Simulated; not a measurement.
## Li2TeH2O (built on the sites of a database entry of LiHO): phonon inputs changed

Wanted: the effect of changed and faulty phonon settings on Li2TeH2O (built on the sites of a database entry of LiHO).

Method: DFT PBEsol, scalar-relativistic, plane waves, PAW.

The structure was built from a prototype and need not be the compound's stable phase.

## 1. Starting point

It takes space group P4mm (No. 99, tetragonal). Conventional cell: a = 4.245 Å, b = 4.245 Å, c = 4.281 Å, α = 90.00°, β = 90.00°, γ = 90.00°. Li has 2 O at 2.14 Å and 4 H at 2.25 to 2.48 Å and 2 Te at 2.81 Å nearest. Nearest to H lie 1 O at 0.98 Å. Nearest to H lie 1 Te at 1.69 Å. Nearest to O lie 1 H at 0.98 Å and 4 Li at 2.14 Å. Nearest to Te lie 2 H at 1.69 to 2.59 Å and 4 Li at 2.81 Å. Farther neighbours and most contacts between anions are not listed.

## 2. Zone-centre response

The cell comes from relaxations at this level that are not shown. The zone centre comes first: it holds the modes that light can see, as far as symmetry allows. No field response is asked.

input.yaml reads:

```yaml
crystal:
  lattice:
    - [4.244766006, 0.0, 0.0]
    - [0.0, 4.244766006, 0.0]
    - [0.0, 0.0, 4.2805578995]
  atoms:
    - { symbol: Li, position: [0.0, 0.0, 0.1464530351] }
    - { symbol: Li, position: [0.5, 0.5, 0.1464530351] }
    - { symbol: H, position: [0.0, 0.5, 0.4478791557] }
    - { symbol: H, position: [0.5, 0.0, 0.323172483] }
    - { symbol: O, position: [0.0, 0.5, 0.2185863985] }
    - { symbol: Te, position: [0.5, 0.0, 0.7174558926] }
kpoints:
  mp_grid: { grid: [8, 8, 8] }
hamiltonian:
  xc: pbesol
scf:
  occupations: { method: gaussian, width: 0.01 }
output:
  eigenvalues: true
phonons:
  method: dfpt
```

On the command line:

```
dft run input.yaml --threads 8 --pin off --max-ram 14336MiB --backend cpu --events-out ev --progress --plain --runs-dir out
```

Numbers of over 12 decimals in the logs are rounded to 6 here.

The log of the run:

```text
zone centre: on kpoints.mp_grid the ground state, and the responses unless they are solved on pairs of k-points, stand on 125 of the mesh's 512 k-points, reduced under 4 symmetry operations, with k and −k counted as one. Each operation leaves every solved displacement unchanged or reverses it
Engine: dft, x86_64-unknown-linux-gnu
Pseudopotentials: kind: paw
Pseudopotential: Li, paw, valence charge 3, recommended cutoff 420 eV (normal), Li.paw
Pseudopotential: H, paw, valence charge 1, recommended cutoff 420 eV (normal), H.paw
Pseudopotential: O, paw, valence charge 6, recommended cutoff 420 eV (normal), O.paw
Pseudopotential: Te, paw, valence charge 16, recommended cutoff 420 eV (normal), Te.paw
Functional definition: PBEsol
  exchange = pbesol_x
  correlation = pbesol_c
Crystal: 6 atoms, lattice volume = 77.127 Å³
Basis set: ecut = 420 eV, 1511 PW (Γ), exchange–correlation on 60×60×60 points (8 copies of the dense FFT grid, shifted against one another)
Bands: 21, of which v1, the nominal top of the filled ones, is band 15 counted from 1 (14 counted from 0)
Symmetry: 8 space group operations
k-points: 125 of 512 (irreducible under 4 space group operations, time reversal used)
Non-local potential: Li, projectors of the file, l = 0: 3, l = 1: 2, l = 2: 1
Non-local potential: H, projectors of the file, l = 0: 2, l = 1: 1
Non-local potential: O, projectors of the file, l = 0: 2, l = 1: 2, l = 2: 1
Non-local potential: Te, projectors of the file, l = 0: 2, l = 1: 2, l = 2: 2, l = 3: 2
PAW form: soft (Blöchl's): semilocal exchange-correlation on the pseudo side does not see the compensation charge
PAW frozen core: O, regenerated for the run's functional, and the local potential with it (the file was generated under x = pbe(κ = 0.804, μ = 0.219515), c = pbe(β = 0.066725))
PAW frozen core: Te, regenerated for the run's functional, and the local potential with it (the file was generated under x = pbe(κ = 0.804, μ = 0.219515), c = pbe(β = 0.066725))
PAW one-centre angular grid: Li, 110 points (default); XC on 64 Gauss nodes
PAW one-centre angular grid: H, 110 points (default); XC on 64 Gauss nodes
PAW one-centre angular grid: O, 110 points (default); XC on 64 Gauss nodes
PAW one-centre angular grid: Te, 590 points (default); XC on 64 Gauss nodes
Initial density: superposition of atomic densities (neutral atoms: chi_scale 0, normalization atom), corrected by the library's trained network
Initial wavefunctions: pseudopotential atomic-orbital guess
Functional: x = pbesol(κ = 0.804, μ = 0.123457), c = pbesol(β = 0.046)
SCF iter   1: F=—  HF=-7902.180502 eV  |F-HF|=—  |Δ(HF+E_count)|=         —  Δρ=7.31e-3  dr2=4.01e-2  ethr=1.77e-3  ⟨swp⟩=7.0  Hψ=14645  notcnv=0
preconditioner: auto → Resta (q_TF=auto, 2.331 Å⁻¹)  ε∞=3.4  [insulator: Δε(μ)=0.292 eV  Ē_g=10.190 eV  σ=0.010 eV  W_gap=1.00  n_scr=18 (ndim 8)  ℏωp=15.8 eV  f_vac=0.010  D(μ)=0.00/eV (n_scr^D=0)  ε∞_Penn≈3.4]
SCF iter   2: F=—  HF=-7902.168212 eV  |F-HF|=—  |Δ(HF+E_count)|=   1.23e-2  Δρ=2.82e-3  dr2=7.67e-3  ethr=1.34e-4  ⟨swp⟩=2.3  Hψ=4575  notcnv=0  defer=183
SCF iter   3: F=—  HF=-7902.166179 eV  |F-HF|=—  |Δ(HF+E_count)|=   2.03e-3  Δρ=1.70e-3  dr2=1.88e-3  ethr=2.56e-5  ⟨swp⟩=2.9  Hψ=4054  notcnv=0  defer=193
SCF iter   4: F=—  HF=-7902.165813 eV  |F-HF|=—  |Δ(HF+E_count)|=   3.66e-4  Δρ=3.81e-4  dr2=1.34e-4  ethr=6.27e-6  ⟨swp⟩=2.0  Hψ=3980  notcnv=0  defer=193
SCF iter   5: F=—  HF=-7902.165837 eV  |F-HF|=—  |Δ(HF+E_count)|=   2.40e-5  Δρ=1.41e-4  dr2=1.47e-5  ethr=4.47e-7  ⟨swp⟩=2.0  Hψ=4195  notcnv=0  defer=193
SCF iter   6: F=—  HF=-7902.165834 eV  |F-HF|=—  |Δ(HF+E_count)|=   2.54e-6  Δρ=4.41e-5  dr2=1.01e-6  ethr=4.91e-8  ⟨swp⟩=2.0  Hψ=4057  notcnv=0  defer=193
SCF iter   7: F=—  HF=-7902.165834 eV  |F-HF|=—  |Δ(HF+E_count)|=   5.93e-7  Δρ=8.74e-6  dr2=6.49e-8  ethr=3.36e-9  ⟨swp⟩=2.0  Hψ=4059  notcnv=0  defer=193
SCF iter   8: F=—  HF=-7902.165834 eV  |F-HF|=—  |Δ(HF+E_count)|=   3.65e-9  Δρ=2.48e-6  dr2=4.46e-9  ethr=2.16e-10  ⟨swp⟩=2.0  Hψ=4057  notcnv=0  defer=193
SCF iter   9: F=—  HF=-7902.165834 eV  |F-HF|=—  |Δ(HF+E_count)|=  8.05e-10  Δρ=9.99e-7  dr2=6.75e-10  ethr=1.49e-11  ⟨swp⟩=2.0  Hψ=4043  notcnv=0  defer=193
SCF iter  10: F=—  HF=-7902.165834 eV  |F-HF|=—  |Δ(HF+E_count)|=  2.25e-10  Δρ=1.51e-7  dr2=1.98e-11  ethr=2.25e-12  ⟨swp⟩=2.0  Hψ=4057  notcnv=0  defer=193
SCF iter  11: F=-7902.165834 eV  HF=-7902.165834 eV  |F-HF|=0.00e0  |Δ(HF+E_count)|=  2.73e-12  Δρ=3.05e-8  dr2=1.12e-12  ethr=1.00e-12  ⟨swp⟩=10.9  Hψ=13334  notcnv=0
SCF 1 converged in 11 iterations: F = -7902.165834 eV  dr2 = 1.12e-12
  greatest PAW one-centre occupation: 1.000 electrons in one spin orbital (limit 2), on the Li atom at site 1 (counted from 0), in its partial waves of l = 0
DFPT response loops at Γ: preconditioner auto → Resta (q_TF=auto, 2.331 Å⁻¹)  ε∞=18.0 (no band partly filled); β = 1.00, the filter's whole step (`scf.mixing.beta` (0.50) is not read by the response loops at its default; to damp them type it under 1.00, their step now; it binds the ground state too); Broyden in place of MSR1
SCF converged after 11 iterations
Free energy (F): -7902.165834 eV
Harris-Foulkes:  -7902.165834 eV  (|F-HF|=0.00e0)
Internal energy: -7902.165834 eV  (E = F + TS)
E sigma→0 (E₀):  -7902.165834 eV
Fermi energy:    4.713731 eV
--- Per-component energies (eV) ---
  E_band       = -498.045097
  E_kinetic    = 427.054270
  E_local      = -2073.303606  (includes V_loc(G=0)·N_el)
  E_nonlocal   = -322.097702
  E_hartree    = 1080.480949
  E_xc         = -235.530844
  E_vxc        = -248.754494  (∫ρ·V_xc dr)
  E_paw        = -4778.021851  (= ΣΔE_a)
  E_vpaw       = -441.905478  (= ΣTr[D̂ρ^β])
  E_aug_tail   = -0.000003  (compensation charges beyond the density's cutoff)
  E_ewald      = -2001.157150
  E_core_change = 0.410103  (= ΣΔE_core)
  E_smearing   = -0.000000  (= −TS)
  E_closure    = 0.000000  (closes the sum)
  Σ components = -7902.165834   (vs F -7902.165834, Δ=0.00e0)
--- Band table (eV; the first three rows and the last of 125) ---
  k-point 0: bands = [... 11 lower, 1.4317, 1.4317, 4.3706, 4.3706, 4.9853, 8.1825, 9.7515, 12.9728, ... 2 higher]
  k-point 1: bands = [... 11 lower, 1.4761, 1.4761, 4.3648, 4.3648, 5.7616, 8.4057, 9.7103, 12.0673, ... 2 higher]
  k-point 2: bands = [... 11 lower, 1.5889, 1.5889, 4.3461, 4.3461, 7.2927, 9.0833, 9.6147, 10.9163, ... 2 higher]
  k-point 124: bands = [... 11 lower, 1.7623, 1.7623, 2.4674, 2.4674, 9.7518, 9.7518, 9.9190, 11.6421, ... 2 higher]
--- Phonons (Γ-DFPT): 11 representative perturbations + reference, on 125 of 512 k-points (Σ response iterations 41) ---
  k mesh reduced under 4 symmetry operations, with k and −k counted as one. Each operation leaves every solved displacement unchanged or reverses it
  ASR residual: 2.745e-4 → 0.000e0 eV/Å²; symmetrization residual: 1.752e-6 eV/Å²
  ASR residual per site (eV/Å²): 2.74e-4 2.74e-4 8.08e-6 9.23e-6 1.25e-4 3.48e-6
  Γ frequencies (cm⁻¹): -311.73 -311.73 0.00 0.00 0.00 156.26 156.26 157.11 188.81 203.41 203.41 293.15 368.67 368.67 680.09 680.09 1819.11 3563.96
  non-analytic LO–TO correction: not included (Born effective charges unavailable; polar crystals: no LO–TO splitting at Γ)
```

It took 11 s on 8 threads of AMD EPYC 9R45, shared host; peak memory 1 GiB; 75 s of CPU time.

Reading the cycles: dr2 is the Hartree energy of the density residual (eV), the measure of convergence; HF is the Harris–Foulkes estimate of the energy, which meets the free energy F at convergence.

Numbers from this step:

| Quantity | Value |
| --- | --- |
| gap on the k-mesh | 0.1849 eV |
| volume per atom | 12.85 Å³ |
| sum-rule residual before enforcement | 2.74e-4 eV/Å² |
| point group | 4mm |
| highest optical mode at the zone centre (no LO-TO term) | 3564 cm⁻¹ |
| lowest optical zone-centre mode | -311.7 cm⁻¹ |

Without the LO-TO term. Patterns of degenerate modes are one choice out of their space. The modes at Γ (shares of kinetic energy by element, %) (negative means imaginary):

```
mode  frequency (cm⁻¹)  symmetry  Li %  H %  O %  Te %
   1            -311.7         E     3   87    5     5
   2            -311.7         E     3   87    5     5
   3               0.0  acoustic     9    1   10    80
   4               0.0  acoustic     9    1   10    80
   5               0.0  acoustic     9    1   10    80
   6             156.3         E    80   10    3     8
   7             156.3         E    80   10    3     8
   8             157.1        A1    53    2   27    19
   9             188.8        B1   100    0    0     0
  10             203.4         E    11    6   78     5
  11             203.4         E    11    6   78     5
  12             293.1        A1    38    3   58     1
  13             368.7         E    96    1    1     2
  14             368.7         E    96    1    1     2
  15             680.1         E     2   94    4     0
  16             680.1         E     2   94    4     0
  17            1819.1        A1     0   99    0     1
  18            3564.0        A1     0   94    6     0
```

Displacements in mode 2 (-311.7 cm⁻¹), the largest set to 1:
```
Li1  0.02  0.00  0.00
Li2  0.07  0.00  0.00
H3   0.15  0.00  0.00
H4   1.00 -0.01  0.00
O5   0.06  0.00  0.00
Te6 -0.02  0.00  0.00
```

Displacements in mode 11 (203.4 cm⁻¹), the largest set to 1:
```
Li1  0.05  0.00  0.00
Li2 -0.56  0.00  0.00
H3   0.52  0.00  0.00
H4  -0.99  0.00  0.00
O5   1.00  0.00  0.00
Te6 -0.09  0.00  0.00
```

Before it was imposed, the acoustic sum rule was missed by 2.7e-4 eV/Å². Small misses are needed for a sound result but don't prove that mesh and cutoff are converged. The lowest optical mode is imaginary, 311.7i cm⁻¹, so the energy falls along it.

(Continued in part 2 of 3.)

[Logs are printed without paths, hosts, clocks, repeated set-up lines and the standing remarks that a program may print on its own settings, such as how far it seeks lower states.]

[Hosts, paths, dates, database ids (printed as entryN), source tags and the programs' standing remarks are cut or masked in the printed files.]
